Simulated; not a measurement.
Computed results, one entry a study.

```cif
data_gah2n
_symmetry_space_group_name_H-M 'P 1'
_symmetry_Int_Tables_number 1
_cell_length_a 3.1410
_cell_length_b 3.1410
_cell_length_c 21.2793
_cell_angle_alpha 90.000
_cell_angle_beta 90.000
_cell_angle_gamma 120.000
_cell_volume 181.82
loop_
_atom_site_label
_atom_site_type_symbol
_atom_site_fract_x
_atom_site_fract_y
_atom_site_fract_z
_atom_site_occupancy
H1 H 0.66667 0.33333 0.42295 1
N2 N 0.66667 0.33333 0.47118 1
Ga3 Ga 0.33333 0.66667 0.50476 1
H4 H 0.33333 0.66667 0.57705 1
_calc_subject 'H-GaN-H chair monolayer in a perpendicular field'
_calc_method 'plane-wave DFT, LDA, built-in PAW (and 4 further levels or steps)'
_calc_program 'unnamed code'
_calc_settings_of_one_run 'cutoff 420 eV, 18×18×1 k-mesh, smearing width 0.02585 eV, 1 layers, stack H-GaN-H chair monolayer'
_calc_cost '10 runs, 2.8 min in all on 2 threads of Arm Neoverse V2, shared host (the runs of this entry)'
_calc_notes 'The program’s warnings: xc potential rough in thin density. Semilocal functionals give gaps that are too small, and excitons are not included. The field series itself is without spin-orbit coupling.'
_calc_gap_without_field '2.98 eV'
_calc_ionisation_energy_upper_face '7.61 eV'
_calc_electron_affinity_upper_face '4.63 eV'
_calc_step_between_the_vacuum_levels '3.41 eV'
_calc_equivalent_conductor_thickness_atoms_held '3.51 Å'
_calc_largest_split_over_2k_that_stays_linear_in_k_at_0_v_a '0.0693 eV Å'
_calc_largest_split_over_2k_that_stays_linear_in_k_at_minus_0p2_v_a '0.0678 eV Å'
```

[Logs are printed without paths, hosts, clocks, repeated set-up lines and the standing remarks that a program may print on its own settings, such as how far it seeks lower states.]

[Hosts, paths, dates, database ids (printed as entryN), source tags and the programs' standing remarks are cut or masked in the printed files.]

[Maps of the electrostatic potential energy from the program leave out the sawtooth potential of an applied field or a dipole correction, so their vacuum need not be flat; planar profiles and work functions include it.]
